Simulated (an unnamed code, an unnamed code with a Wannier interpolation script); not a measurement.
Rows from a G0W0 calculation on MoSeS (2H monolayer (Janus)) (unnamed code; G0W0 on PBE, plane waves, PAW; 12×12×1 mesh, 441 empty bands, screening to 80 eV), in eV. Spin-orbit coupling is left out.

```
row                      k  band   start       Σx  Σc at the solution      Vxc
  A  (0.333, 0.333, 0.000)    v3  -8.517  -17.892               2.793  -14.674
  B  (0.333, 0.333, 0.000)    c1  -4.093  -16.104              -3.567  -20.376
  C  (0.333, 0.333, 0.000)    v1  -5.658  -19.000               0.311  -18.703
  D  (0.333, 0.333, 0.000)    v2  -7.733  -19.653               2.536  -16.820
  E  (0.333, 0.333, 0.000)    c2  -2.805  -12.981              -4.274  -17.936
  F  (0.333, 0.333, 0.000)    c3  -2.347  -15.185              -4.831  -20.654
```

**Question.** Give the quasiparticle energies and the shift of each level.

The quasiparticle equation reads E = start + Σx + Σc(E) − Vxc.

```
row  E (eV)  shift (eV)
  A  -8.942      −0.425
  B  -3.388      +0.705
  C  -5.644      +0.014
  D  -8.030      −0.297
  E  -2.124      +0.681
  F  -1.708      +0.639
```

The gap over the computed points goes from 1.55 eV to 2.26 eV.

Limits: not at the basis limit; no spin-orbit coupling.

Run time: 32 min on 12 threads of Arm Neoverse V2, shared host (unnamed code, G0W0, PBE, MoSeS, 3 atoms, k-mesh 12×12×1, cutoff 420 eV, 441 empty bands, screening cutoff 80 eV, contour deformation).

[Paths, hosts, dates, memory and timing lines, banners, echoed tables and standing remarks are left out of the program output.]

[Logs are printed without paths, hosts, clocks, repeated set-up lines and the standing remarks that a program may print on its own settings, such as how far it seeks lower states.]

[Runs of the session that timed out or met a known fault of the program may be left out.]

[Hosts, paths, dates, database ids (printed as entryN), source tags and the programs' standing remarks are cut or masked in the printed files.]
